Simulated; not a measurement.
# Calculated records

Twisted 1T-ZrS2 monolayer on bilayer, 21.79° (63 atoms): support functions against a reference. The cell holds 63 atoms: 21 Zr and 42 S. Cell: a = 9.683 Å, b = 9.683 Å, c = 29.160 Å, α = 90.0°, β = 90.0°, γ = 120.0°. It derives from ZrS2 (1T-ZrS2). 1T-ZrS2 (a = 3.66 A) under 1T-ZrS2 (a = 3.66 A), monolayer on bilayer, commensurate cell of 7 unit cells a layer, twist 21.79 deg; facing atoms 3.22, 3.18 A apart; 14 A of vacuum; flat layers, displaced by a Gaussian of 0.01 A. Regions: layer 1, 21 atoms (7 Zr and 14 S); layer 2, 21 atoms (7 Zr and 14 S); layer 3, 21 atoms (7 Zr and 14 S). Vacuum lies along c. The calculation used Kohn-Sham DFT, PBE+D3(BJ), PAW (set soft_2), plane waves (and 3 further levels or steps), with cutoff 420 eV, 3×3×1 k-mesh, Gaussian occupations, smearing width 0.05 eV, threads 4, repeats 1×1×1 in one of its runs. The free energy per atom is -1997.8422 eV/atom and the r.m.s. force component is 0.1181 eV/Å. The spacing of highest filled and lowest empty level is 1.105 eV. The potential in mid-vacuum, over the Fermi level is 5.862 eV and the wall time of the 5 DFT runs is 26 min. It took 6 runs, 26 min in all on 4 threads of Arm Neoverse V2, shared host (the runs of this entry). Against plane waves at 420 eV, the forces differ by 0.62 meV/Å (0.53 %) with support functions medium, and by 0.28 meV/Å in the closest run (support functions high). Differences between support functions and plane waves include what basis error the plane-wave run still has. The program's warnings: slots ram shed. The highest filled and lowest empty levels differ by 1.10 eV (on the run's k-points); a semilocal functional tends to put such gaps too low. The potential stands 6.40 eV above the highest filled level over the upper face and 6.43 eV under the lower one, a reading of the ionisation potential at this level, but a rough one: there is no dipole correction, and the values are taken inside the vacuum, not at the faces. The geometry was built by rule, was displaced at random and isn't relaxed at this level: its force components are 0.12 eV/Å r.m.s. Beside vacuum, support functions can miss their usual error bounds without a warning.

[Hosts, paths, dates, database ids (printed as entryN), source tags and the programs' standing remarks are cut or masked in the printed files.]
